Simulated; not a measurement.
# Calculated records

```
The W2COS MXene monolayer between two gates
1.0
     3.12915    0.00000    0.00000
    -1.56457    2.70992    0.00000
     0.00000    0.00000   40.19024
S W C O
1 2 1 1
Direct
  0.33333 0.66667 0.43916
  0.66667 0.33333 0.47995
  0.33333 0.66667 0.53398
  0.00000 0.00000 0.50745
  0.66667 0.33333 0.56084
# method: plane-wave DFT, LDA, built-in PAW (and 2 further levels or steps)
# program: unnamed code
# settings of one run: cutoff 420 eV, 42×42×1 k-mesh, Fermi-Dirac occupations, smearing width 0.05 eV, 1 layers, stack W2COS MXene monolayer, gates two, alike, added electrons 0, PAW set soft 2, distance from the layer to a gate 5 Å
# cost: 12 runs, 8.9 min in all on 4 threads of Intel Xeon Platinum 8488C (Sapphire Rapids), shared host (the runs of this entry)
# notes: The program’s warnings: xc potential rough in thin density. The main runs have no spin polarisation; a magnetic state could lie lower and would change these results. Spin-orbit coupling is left out, which matters for the bands of elements this heavy. The MXene’s terminations sit over the metal atoms of its far layer; the site over carbon or nitrogen, which some compounds prefer, was not run.
# gap with uncharged gates: none
# gate voltage at 6×10¹³ holes per cm²: -2.34 V
# Fermi level shift at 6×10¹³ holes per cm²: -0.03 eV
# gate voltage at 6×10¹³ electrons per cm²: +2.31 V
# Fermi level shift at 6×10¹³ electrons per cm²: +0.03 eV
# total capacitance near 4×10¹³ holes per cm²: 4.11 µF/cm²
```

[Logs are printed without paths, hosts, clocks, repeated set-up lines and the standing remarks that a program may print on its own settings, such as how far it seeks lower states.]

[Hosts, paths, dates, database ids (printed as entryN), source tags and the programs' standing remarks are cut or masked in the printed files.]

[Maps of the electrostatic potential energy from the program leave out the sawtooth potential of an applied field or a dipole correction, so their vacuum need not be flat; planar profiles and work functions include it.]
